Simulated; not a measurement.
**Se on Na(100): change of the work function**

How does Se on the top site change the work function of Na(100) as the layer fills?

Method: plane-wave DFT, PBEsol, built-in PAW, in the first sound run; inputs show where later runs differ.

This is a report of a sequence of runs, with most program output left out.

## Step 1: Set-up

The cell holds 5 atoms: 5 Na. Cell: a = 4.230 Å, b = 4.230 Å, c = 26.460 Å, α = 90.0°, β = 90.0°, γ = 90.0°. Vacuum lies along c.

## Step 2: The clean slab

The bare slab comes first, as the zero from which every change is counted. The two lowest layers are held at bulk places and the upper ones relax. The dipole correction removes the false field that a one-sided slab makes across the periodic vacuum, so each face gets a flat vacuum level of its own.

File input.yaml:

```yaml
crystal:
  lattice:
    - [4.23, 0.0, 0.0]
    - [0.0, 4.23, 0.0]
    - [0.0, 0.0, 26.46]
  atoms:
    - { symbol: Na, position: [0.0, 0.0, 0.3401360544] }
    - { symbol: Na, position: [0.5, 0.5, 0.4200680272] }
    - { symbol: Na, position: [0.0, 0.0, 0.5] }
    - { symbol: Na, position: [0.5, 0.5, 0.5799319728] }
    - { symbol: Na, position: [0.0, 0.0, 0.6598639456] }
kpoints:
  mp_grid: { grid: [7, 7, 1] }
hamiltonian:
  xc: pbesol
scf:
  occupations: { method: fermi_dirac, width: 0.1 }
  convergence: { dr2_threshold: 1.0e-08 }
efield:
  axis: 3
  dipole_correction: true
  ramp_position: 0.97
  ramp_width: 0.06
relax:
  f_tol: 0.02
  max_steps: 60
  constraints: [{ sites: [0, 1] }]
output:
  write_potential: true
  write_density: true
  volumetric_format: npy
```

Run with:

```sh
> dft run input.yaml --threads 4 --pin off --max-ram 12288MiB --backend cpu --events-out ev --progress --plain --runs-dir out
```

Run time: 11 s. Hardware: 4 threads of Arm Neoverse V1, shared host; peak memory 0.66 GiB; 42 s of CPU time.

Step by step:

| step | energy less that of the first step (eV) | largest force component (eV/Å) |
| --- | --- | --- |
| 1 | 0.0000 | 0.0396 |
| 2 | -0.0026 | 0.0361 |
| 3 | -0.0097 | 0.0157 |
| 4 | -0.0112 | 0.0048 |
| 5 | -0.0113 | 0.0007 |

Forces are held to the 8 operations that the run works with; a distortion that breaks them can't arise in this run.

The atoms that moved most (Å):

| atom | dx | dy | dz | length |
| --- | --- | --- | --- | --- |
| Na5 | 0.000 | 0.000 | -0.378 | 0.378 |
| Na4 | 0.000 | 0.000 | -0.285 | 0.285 |
| Na3 | 0.000 | 0.000 | -0.148 | 0.148 |

Numbers from this step:

```
energy at zero smearing   : -7378.8075 eV
work function, upper face : 2.604 eV
dipole along the normal   : -3.63e-4 e·Å
```

Running mean over 2.115 Å of the planar mean; the ramp of the sawtooth is left out. Table of electron's electrostatic potential energy less the Fermi level by z:

z (Å), electron's electrostatic potential energy less the Fermi level (eV) and a bar from the least value:
```
      3.5       2.60 ##############################
      4.0       2.60 ##############################
      4.5       2.59 ##############################
      5.0       2.59 ##############################
      5.5       2.57 ##############################
      6.0       2.52 #############################
      6.5       2.41 #############################
      7.0       2.18 ###########################
      7.5       1.65 #######################
      8.0       0.41 #############
      8.5      -0.61 #####
      9.0      -0.90 ###
      9.5      -0.93 ##
     10.0      -0.89 ###
     10.5      -0.86 ###
     11.0      -0.89 ###
     11.5      -1.00 ##
     12.0      -1.24 
     12.5      -1.11 #
     13.0      -0.96 ##
     13.5      -1.02 ##
     14.0      -1.21 
     14.5      -1.07 #
     15.0      -0.94 ##
     15.5      -0.98 ##
     16.0      -1.15 #
     16.5      -1.09 #
     17.0      -0.96 ##
     17.5      -0.70 ####
     18.0       0.20 ###########
     18.5       1.50 #####################
     19.0       2.13 ##########################
     19.5       2.40 ############################
     20.0       2.52 #############################
     20.5       2.57 ##############################
     21.0       2.59 ##############################
     21.5       2.60 ##############################
     22.0       2.60 ##############################
     22.5       2.60 ##############################
     23.0       2.60 ##############################
```

The relaxation took 5 steps and lowered the energy by 0.011 eV; the largest force on the free atoms ends at 7.0e-4 eV/Å.

The work function of the upper face is 2.60 eV.

## Step 3: Adsorbate added, k-mesh 3×3×1, coverage 0.111 ML

System of this step: Se/Na(100). The cell holds 46 atoms: 45 Na and 1 Se. Its edges and angles: a = 12.690 Å, b = 12.690 Å, c = 29.085 Å, α = 90.0°, β = 90.0°, γ = 90.0°. Vacuum lies along c.

The clean slab as it ended is repeated in the plane and the adsorbate is set on one face; the cell's size fixes the coverage, and the k-mesh shrinks with it to keep the sampling density about even. Adsorbate and upper layers relax, since the dipole depends on the height.

File input.yaml:

```yaml
crystal:
  lattice:
    - [12.69, 0.0, 0.0]
    - [0.0, 12.69, 0.0]
    - [0.0, 0.0, 29.0849625032]
  atoms:
    - { symbol: Na, position: [0.0, 0.0, 0.3094382535] }
    - { symbol: Na, position: [0.1666666667, 0.1666666667, 0.3821562431] }
    - { symbol: Na, position: [0.0, 0.0, 0.4497990976] }
    - { symbol: Na, position: [0.1666666667, 0.1666666667, 0.5177900538] }
    - { symbol: Na, position: [0.0, 0.0, 0.5873125159] }
    - { symbol: Na, position: [0.0, 0.3333333333, 0.3094382535] }
    - { symbol: Na, position: [0.1666666667, 0.5, 0.3821562431] }
    - { symbol: Na, position: [0.0, 0.3333333333, 0.4497990976] }
[... 34 atom lines left out ...]
    - { symbol: Na, position: [0.6666666667, 0.6666666667, 0.4497990976] }
    - { symbol: Na, position: [0.8333333333, 0.8333333333, 0.5177900538] }
    - { symbol: Na, position: [0.6666666667, 0.6666666667, 0.5873125159] }
    - { symbol: Se, position: [0.0, 0.0, 0.6905617465] }
kpoints:
  mp_grid: { grid: [3, 3, 1] }
hamiltonian:
  xc: pbesol
scf:
  occupations: { method: fermi_dirac, width: 0.1 }
  convergence: { dr2_threshold: 1.0e-08 }
efield:
  axis: 3
  dipole_correction: true
  ramp_position: 0.97
  ramp_width: 0.06
relax:
  f_tol: 0.02
  max_steps: 60
  constraints:
    - { sites: [0, 1, 5, 6, 10, 11, 15, 16, 20, 21, 25, 26, 30, 31, 35, 36, 40, 41] }
output:
  bader: true
  write_potential: true
  write_density: true
  volumetric_format: npy
```

It took 32 min on 4 threads; peak memory 11 GiB; 2.1 h of CPU time.

Step by step:

| step | energy less that of the first step (eV) | largest force component (eV/Å) |
| --- | --- | --- |
| 1 | 0.0000 | 1.0385 |
| 2 | -0.1808 | 0.9436 |
| 3 | -0.3640 | 0.2775 |
| 4 | -0.4859 | 0.3162 |
| 5 | -0.6337 | 0.3079 |
| 6 | -0.8198 | 0.2948 |
| 7 | -1.0846 | 0.2781 |
| 8 | -1.3714 | 0.2794 |
| 9 | -1.6771 | 0.3137 |
| 10 | -1.9817 | 0.3075 |
| 11 | -2.2410 | 0.2376 |
| 12 | -2.3864 | 0.1662 |
| 13 | -2.3832 | 0.0469 |
| 14 | -2.4012 | 0.0509 |
| 15 | -2.4019 | 0.0164 |

Relaxation step 13 was tried and not accepted.

Forces are held to the 8 operations that the run works with; a distortion that breaks them can't arise in this run.

The atoms that moved most (Å):

| atom | dx | dy | dz | length |
| --- | --- | --- | --- | --- |
| Na10 | 0.000 | -1.459 | 0.776 | 1.653 |
| Na20 | -1.459 | 0.000 | 0.776 | 1.653 |
| Na15 | 0.000 | 1.459 | 0.776 | 1.653 |
| Na35 | 1.459 | 0.000 | 0.776 | 1.653 |
| Se46 | 0.000 | 0.000 | -1.515 | 1.515 |
| Na5 | 0.000 | 0.000 | -1.253 | 1.253 |
| Na19 | 0.000 | -0.193 | 0.342 | 0.392 |
| Na29 | 0.000 | 0.193 | 0.342 | 0.392 |

Numbers from this step:

```
energy at zero smearing        : -71835.1808 eV
work function, upper face      : 2.763 eV
work function, lower face      : 2.628 eV
dipole along the normal        : -0.1196 e·Å
step between the vacuum levels : 0.1344 eV
```

Running mean over 2.115 Å of the planar mean; the ramp of the sawtooth is left out. Table of electron's electrostatic potential energy less the Fermi level by z:

| z (Å) | electron's electrostatic potential energy less the Fermi level (eV) |
| --- | --- |
| 4 | 2.63 |
| 5 | 2.61 |
| 6 | 2.55 |
| 7 | 2.21 |
| 8 | 0.431 |
| 9 | -0.887 |
| 10 | -0.884 |
| 11 | -0.905 |
| 12 | -1.24 |
| 13 | -0.911 |
| 14 | -0.908 |
| 15 | -1.06 |
| 16 | -0.759 |
| 17 | -0.459 |
| 18 | -0.412 |
| 19 | 1.30 |
| 20 | 2.43 |
| 21 | 2.72 |
| 22 | 2.76 |
| 23 | 2.76 |
| 24 | 2.76 |
| 25 | 2.76 |

The relaxation took 15 steps and lowered the energy by 2.4 eV; the largest force on the free atoms ends at 0.016 eV/Å.

The covered face has 2.76 eV, +0.16 eV against the clean one; the bare back face has moved by +0.03 eV, a measure of how thin the slab is.

## Step 4: Adsorbate added, k-mesh 4×4×1, coverage 0.25 ML

System of this step: Se/Na(100). The cell holds 21 atoms: 20 Na and 1 Se. Its edges and angles: a = 8.460 Å, b = 8.460 Å, c = 29.085 Å, α = 90.0°, β = 90.0°, γ = 90.0°. Vacuum lies along c.

Another coverage, to see how the dipoles act on each other as their distance changes.

File input.yaml:

```yaml
crystal:
  lattice:
    - [8.46, 0.0, 0.0]
    - [0.0, 8.46, 0.0]
    - [0.0, 0.0, 29.0849625032]
  atoms:
    - { symbol: Na, position: [0.0, 0.0, 0.3094382535] }
    - { symbol: Na, position: [0.25, 0.25, 0.3821562431] }
    - { symbol: Na, position: [0.0, 0.0, 0.4497990976] }
    - { symbol: Na, position: [0.25, 0.25, 0.5177900538] }
    - { symbol: Na, position: [0.0, 0.0, 0.5873125159] }
    - { symbol: Na, position: [0.0, 0.5, 0.3094382535] }
    - { symbol: Na, position: [0.25, 0.75, 0.3821562431] }
    - { symbol: Na, position: [0.0, 0.5, 0.4497990976] }
    - { symbol: Na, position: [0.25, 0.75, 0.5177900538] }
    - { symbol: Na, position: [0.0, 0.5, 0.5873125159] }
    - { symbol: Na, position: [0.5, 0.0, 0.3094382535] }
    - { symbol: Na, position: [0.75, 0.25, 0.3821562431] }
    - { symbol: Na, position: [0.5, 0.0, 0.4497990976] }
    - { symbol: Na, position: [0.75, 0.25, 0.5177900538] }
    - { symbol: Na, position: [0.5, 0.0, 0.5873125159] }
    - { symbol: Na, position: [0.5, 0.5, 0.3094382535] }
    - { symbol: Na, position: [0.75, 0.75, 0.3821562431] }
    - { symbol: Na, position: [0.5, 0.5, 0.4497990976] }
    - { symbol: Na, position: [0.75, 0.75, 0.5177900538] }
    - { symbol: Na, position: [0.5, 0.5, 0.5873125159] }
    - { symbol: Se, position: [0.0, 0.0, 0.6905617465] }
kpoints:
  mp_grid: { grid: [4, 4, 1] }
hamiltonian:
  xc: pbesol
scf:
  occupations: { method: fermi_dirac, width: 0.1 }
  convergence: { dr2_threshold: 1.0e-08 }
efield:
  axis: 3
  dipole_correction: true
  ramp_position: 0.97
  ramp_width: 0.06
relax:
  f_tol: 0.02
  max_steps: 60
  constraints: [{ sites: [0, 1, 5, 6, 10, 11, 15, 16] }]
output:
  bader: true
  dos: { projected: true, e_range: [-8, 4] }
  write_potential: true
  write_density: true
  volumetric_format: npy
  elf: true
```

The job ended after 12 min (4 threads; peak memory 4.9 GiB; 47 min of CPU time).

Step by step:

| step | energy less that of the first step (eV) | largest force component (eV/Å) |
| --- | --- | --- |
| 1 | 0.0000 | 1.1261 |
| 2 | -0.2232 | 1.0380 |
| 3 | -0.4340 | 0.3726 |
| 4 | -0.5825 | 0.3635 |
| 5 | -0.7220 | 0.3511 |
| 6 | -0.8351 | 0.2736 |
| 7 | -0.9226 | 0.1341 |
| 8 | -0.9848 | 0.1131 |
| 9 | -1.0280 | 0.0649 |
| 10 | -1.0796 | 0.1009 |
| 11 | -1.1372 | 0.1097 |
| 12 | -1.2136 | 0.1502 |
| 13 | -1.3135 | 0.1645 |
| 14 | -1.4477 | 0.2054 |
| 15 | -1.6149 | 0.1747 |
| 16 | -1.7320 | 0.1956 |
| 17 | -1.8704 | 0.1449 |
| 18 | -1.9044 | 0.3532 |
| 19 | -1.9501 | 0.0385 |
| 20 | -1.9568 | 0.0114 |
| 21 | -1.9616 | 0.0101 |
| 22 | -1.9620 | 0.0106 |

The run keeps the 8 symmetry operations that it works with, so distortions that break them were not tested.

The atoms that moved most (Å):

| atom | dx | dy | dz | length |
| --- | --- | --- | --- | --- |
| Se21 | 0.000 | 0.000 | -2.691 | 2.691 |
| Na5 | 0.000 | 0.000 | -2.377 | 2.377 |
| Na14 | 0.149 | -0.149 | 1.462 | 1.477 |
| Na4 | -0.149 | -0.149 | 1.462 | 1.477 |
| Na19 | 0.149 | 0.149 | 1.462 | 1.477 |
| Na9 | -0.149 | 0.149 | 1.462 | 1.477 |
| Na10 | 0.000 | 0.000 | 1.354 | 1.354 |
| Na15 | 0.000 | 0.000 | 1.354 | 1.354 |

The relaxed structure:

```xyz
21
Lattice="8.4600 0.0000 0.0000 0.0000 8.4600 0.0000 0.0000 0.0000 29.0850" Properties=species:S:1:pos:R:3
Na    0.0000    0.0000    9.0000
Na    2.1150    2.1150   11.1150
Na    0.0000    0.0000   11.9900
Na    1.9662    1.9662   16.5220
Na    0.0000    0.0000   14.7047
Na    0.0000    4.2300    9.0000
Na    2.1150    6.3450   11.1150
Na    0.0000    4.2300   13.6618
Na    1.9662    6.4938   16.5220
Na    0.0000    4.2300   18.4357
Na    4.2300    0.0000    9.0000
Na    6.3450    2.1150   11.1150
Na    4.2300    0.0000   13.6618
Na    6.4938    1.9662   16.5220
Na    4.2300    0.0000   18.4357
Na    4.2300    4.2300    9.0000
Na    6.3450    6.3450   11.1150
Na    4.2300    4.2300   13.8804
Na    6.4938    6.4938   16.5220
Na    4.2300    4.2300   18.1769
Se    0.0000    0.0000   17.3945
```

This step gave:

```yaml
energy_at_zero_smearing: -34940.3445 eV
work_function_upper_face: 2.681 eV
work_function_lower_face: 2.585 eV
dipole_along_the_normal: -0.03777 e·Å
step_between_the_vacuum_levels: 0.09549 eV
```

The density of states has structure finer than the step of the table below, so its rows give means over 0.25 eV, whole bins alone (the curve runs from -8 to 1.98 eV). Peaks (eV: height): -2.740: 20.7, -2.590: 67.2, -2.500: 32.2, 0.060: 27.7, 0.540: 19.5, 1.050: 27.0, 1.560: 25.2.

Table of density of states by energy, zero at the Fermi level; means over each step:

| energy (eV) | density of states (states/eV a cell) |
| --- | --- |
| -3.25 | 0 |
| -3.00 | 0.0275 |
| -2.75 | 8.69 |
| -2.50 | 17.5 |
| -2.25 | 6.22 |
| -2.00 | 5.27 |
| -1.75 | 4.44 |
| -1.50 | 7.92 |
| -1.25 | 6.60 |
| -1.00 | 6.21 |
| -0.75 | 10.2 |
| -0.50 | 10.7 |
| -0.25 | 9.06 |
| 0.00 | 11.6 |
| 0.25 | 8.40 |
| 0.50 | 14.2 |
| 0.75 | 11.6 |
| 1.00 | 16.3 |
| 1.25 | 10.5 |
| 1.50 | 16.2 |
| 1.75 | 11.9 |

Projected DOS per atom over height of the atomic layer and energy from the Fermi level. Layers: Na4 Na4 Na Na3 Na Na4 Se Na3 from below.

Ten even steps from '_' (0.0 states/eV) to '@' (5.3 states/eV), each cell a mean:
```
________________
________________
________..______
__..____________
______________..
....____________
________________
____________..__
____________..__
____________@@__
____________##__
________________
________________
________________
________________
________________
________________
________________
________________
________________
________________
________________
```
Columns: height of the atomic layer (Å) from 9 to 18.3 (not evenly spaced); rows upwards: energy from the Fermi level (eV) from -7.96 to 1.95.

Valence density in the ca plane at fractional y = 0.000, with atoms of Na and Se within 0.2 Å of it. It is the smooth field of the valence electrons, not physical close to the nuclei.

Ten steps, logarithmic in the rise over the least value, from '0' (0 e/Å³) to '9' (31 e/Å³), each cell a mean:
```
77400004775100268620126884200000000000000000
33100001331000024200123442100000000000000000
00000000000000000000011221000000000000000000
00000000000000000000000100000000000000000000
00000000000000000000000000000000000000000000
00000000000000000000000000000000000000000000
00000000000000000000000000000000000000000000
00000000000000000000000000000000000000000000
00000000000000000000000000000000000000000000
43100000000024310000000002431000000000000000
77400000000168730000000016873000000000000000
88500000000268730000000016873000000000000000
66300000000146520000000014652000000000000000
11000000000011100000000001110000000000000000
00000000000000000000000000000000000000000000
00000000000000000000000000000000000000000000
00000000000000000000000000000000000000000000
00000000000000000000000000000000000000000000
00000000000000000000000000000000000000000000
00000000000000000000001111000000000000000000
11000000110000012100012332100000000000000000
66300003663000156510124763100000000000000000
88510005885100378720137995200000000000000000
```
Columns run along c (16.0 Å, from fractional 0.31 to 0.86 of the cell), rows up along a (8.5 Å). Atoms in or near the plane, at fractional coordinates: Na at (0.31, 0.00), Na at (0.41, 0.00), Na at (0.51, 0.00), Na at (0.31, 0.50), Na at (0.47, 0.50), Na at (0.63, 0.50), Se at (0.60, 0.00).

Electrostatic potential energy in the ca plane at fractional y = 0.000, with atoms of Na and Se within 0.2 Å of it. With pseudopotentials it is smooth inside the atoms' cores, unlike the true potential.

Ten even steps from '0' (-46 eV) to '9' (3 eV), each cell a mean:
```
00489984003788610179865775799999999999999999
55789987557898865689975556999999999999999999
88899998888999988899998779999999999999999999
99999999999999999999999999999999999999999999
99999999999999999999999999999999999999999999
99999999999999999999999999999999999999999999
99999999999999999999999999999999999999999999
99999999999999999999999999999999999999999999
88899999999988899999999998888999999999999999
45789999999864589999999986457899999999999999
00489999998710168999999871015899999999999999
00389999998710058999999870005899999999999999
12689999999841378999999984137899999999999999
77899999999887789999999988778999999999999999
89999999999999999999999999889999999999999999
99999999999999999999999999999999999999999999
99999999999999999999999999999999999999999999
99999999999999999999999999999999999999999999
99999999999999999999999999999999999999999999
89999999889999998999999899999999999999999999
77899998778899877789986567999999999999999999
12689986215888731379965665899999999999999999
00388883002788500068856875799999999999999999
```
Columns run along c (16.0 Å, from fractional 0.31 to 0.86 of the cell; values clipped at the 3rd and 97th percentile), rows up along a (8.5 Å). Atoms in or near the plane, at fractional coordinates: Na at (0.31, 0.00), Na at (0.41, 0.00), Na at (0.51, 0.00), Na at (0.31, 0.50), Na at (0.47, 0.50), Na at (0.63, 0.50), Se at (0.60, 0.00).

ELF in the ca plane at fractional y = 0.000, with atoms of Na and Se within 0.2 Å of it. It is the smooth field of the valence electrons, not physical close to the nuclei.

Ten even steps from '0' (0.00) to '9' (0.82), each cell a mean:
```
56611116556100465632897459997420000000000000
65203302553010156403899899986310000000000000
10026620010142001004799999874200000000000000
11367753223575210013678887642100000000000000
56778776566777532222345554321000000000000000
78887766677776653322222222110000000000000000
56777766666654444332222221111110000000000000
01256666665210013443334310000011100000000000
10014665541001000345565200110012211000000000
66301555520156520146775114652001321000000000
55610455410374650146774037565101331000000000
34610355410463550046773046356101331000000000
66401455420266630146774026664001321000000000
33103555531023200255665102331002221000000000
00035665553100001344454310000012210000000000
23567666666432234433223221000111000000000000
77877766677766554322222221110000000000000000
77887776667777643222234433210000000000000000
23578765434676421113467776431000000000000000
00147731001353100014789998753100000000000000
33114411331021023203899999975310000000000000
66402205665100366622898679996410000000000000
34611116446200553632896239997420000000000000
```
Columns run along c (16.0 Å, from fractional 0.31 to 0.86 of the cell), rows up along a (8.5 Å). Atoms in or near the plane, at fractional coordinates: Na at (0.31, 0.00), Na at (0.41, 0.00), Na at (0.51, 0.00), Na at (0.31, 0.50), Na at (0.47, 0.50), Na at (0.63, 0.50), Se at (0.60, 0.00).

The relaxation took 22 steps and lowered the energy by 2.0 eV; the largest force on the free atoms ends at 0.011 eV/Å.

By hand: a sheet of dipoles makes a step −p/(ε₀A) in the electron's potential. With e/ε₀ = 180.95 V·Å, p = -0.03777 e·Å and A = 71.57 Å², that is −180.95 × (-0.03777) / 71.57 = +0.095 eV, and the two vacuum levels of the run differ by +0.095 eV.

The covered face has 2.68 eV, +0.08 eV against the clean one; the bare back face has moved by -0.02 eV, a measure of how thin the slab is. The added atoms end 1.0 Å under the highest substrate atom on average, so this is no overlayer any more.

(Continued in part 2 of 2.)

[Logs are printed without paths, hosts, clocks, repeated set-up lines and the standing remarks that a program may print on its own settings, such as how far it seeks lower states.]

[Hosts, paths, dates, database ids (printed as entryN), source tags and the programs' standing remarks are cut or masked in the printed files.]

[Maps of the electrostatic potential energy from the program leave out the sawtooth potential of an applied field or a dipole correction, so their vacuum need not be flat; planar profiles and work functions include it.]

[The density of states shown here was stored with 400 of the rows of the run's finer table, so its peaks can read low, often by over a quarter, or be missed, and its means over a window can be off by a tenth or more.]
